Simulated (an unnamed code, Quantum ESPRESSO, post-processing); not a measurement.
Computed results, one entry a study.

```xyz
11
Lattice="7.500 0.000 0.000 0.000 7.500 0.000 0.000 0.000 31.813" Properties=species:S:1:pos:R:3 subject="Ballistic transmission: Pb chain with one atom pushed 0.5 Å aside at constant bond length" method="plane-wave DFT, LDA, GBRV ultrasoft pseudopotentials (and 3 further levels or steps)" program="Quantum ESPRESSO 7.5, the unnamed code and post-processing" settings_of_one_run="cutoff 34 Ry, smearing, Marzari-Vanderbilt smearing, smearing width 0.01 Ry, SCF threshold 1.00e-7 Ry, gbrv-lda-1.5 potentials, 1×1×3 k-mesh, mpi ranks 4, pools 1, omp threads 1" notes="The geometry is as built, not relaxed, and the leads are short. Spin-orbit coupling is left out; depending on the atoms that carry the levels of interest, it can split and shift them by tenths of an eV to an eV or more." conductance_from_t_at_the_fermi_level_a_cell="2.97 G₀" lead_channels_per_spin="3.00" the_same_conductance_by_dft="2.97 G₀"
Pb    3.750    3.750    0.000
Pb    3.750    3.750    2.900
Pb    3.750    3.750    5.800
Pb    3.750    3.750    8.700
Pb    3.750    3.750   11.600
Pb    4.250    3.750   14.457
Pb    3.750    3.750   17.313
Pb    3.750    3.750   20.213
Pb    3.750    3.750   23.113
Pb    3.750    3.750   26.013
Pb    3.750    3.750   28.913
```

Measured cost of this study's runs, whether or not they are used above (LDA, Pb, 11 atoms), on shared hosts:

| program | run | k-mesh | cutoff | hardware | wall time |
| --- | --- | --- | --- | --- | --- |
| unnamed code | SCF and transmission | 1×1×4 | 420 eV | 4 threads of Arm Neoverse V2 | 37 s |

Each time is that of one step. Some steps read the files of earlier runs, which need not all be listed here.

[Logs are printed without paths, hosts, clocks, repeated set-up lines and the standing remarks that a program may print on its own settings, such as how far it seeks lower states.]

[Hosts, paths, dates, database ids (printed as entryN), source tags and the programs' standing remarks are cut or masked in the printed files.]

[Maps of the electrostatic potential energy from the unnamed code leave out the sawtooth potential of an applied field or a dipole correction, so their vacuum need not be flat; planar profiles and work functions include it.]
